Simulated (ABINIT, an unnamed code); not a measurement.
Computed results, one entry a study.

```cif
data_inh
_symmetry_space_group_name_H-M 'Pm-3m'
_symmetry_Int_Tables_number 221
_cell_length_a 3.0894
_cell_length_b 3.0894
_cell_length_c 3.0894
_cell_angle_alpha 90.000
_cell_angle_beta 90.000
_cell_angle_gamma 90.000
_cell_volume 29.49
loop_
_atom_site_label
_atom_site_type_symbol
_atom_site_symmetry_multiplicity
_atom_site_Wyckoff_symbol
_atom_site_fract_x
_atom_site_fract_y
_atom_site_fract_z
_atom_site_occupancy
In1 In 1 a 0.00000 0.00000 0.00000 1
H1 H 1 b 0.50000 0.50000 0.50000 1
_calc_subject 'InH (Pm-3m): zone-centre phonons'
_calc_method 'DFT PBEsol, scalar-relativistic, plane waves, PseudoDojo norm-conserving pseudopotentials'
_calc_program 'ABINIT 10.8.3'
_calc_settings_of_one_run 'cutoff 32 Ha, 12×12×12 k-mesh, nonlocal form spherical harmonics, Gaussian occupations, smearing width 0.01 Ha, q point (0, 0, 0), tolvrs 1.00e-10'
_calc_cost '3 runs, 1.8 min in all on 4 MPI ranks of Arm Neoverse V2, shared host (the runs of this entry)'
_calc_notes 'The structure was built from a prototype and need not be the compound’s stable phase. In a metal the frequencies hang on the k mesh and the smearing, most of all near Kohn anomalies. A run on a mesh of wavevectors was begun and cut off at its time limit; it is not shown, and nothing is said of wavevectors that it left out.'
_calc_space_group_after_relaxation 'Pm-3m'
_calc_volume_per_atom '14.7 Å³'
_calc_highest_optical_zone_centre_mode_no_lo_to_term '-487.3 cm⁻¹'
```

[Host names and launcher messages were left out of these logs when they were recorded.]

[Logs are printed without paths, hosts, clocks, repeated set-up lines and the standing remarks that a program may print on its own settings, such as how far it seeks lower states.]

[Hosts, paths, dates, database ids (printed as entryN), source tags and the programs' standing remarks are cut or masked in the printed files.]
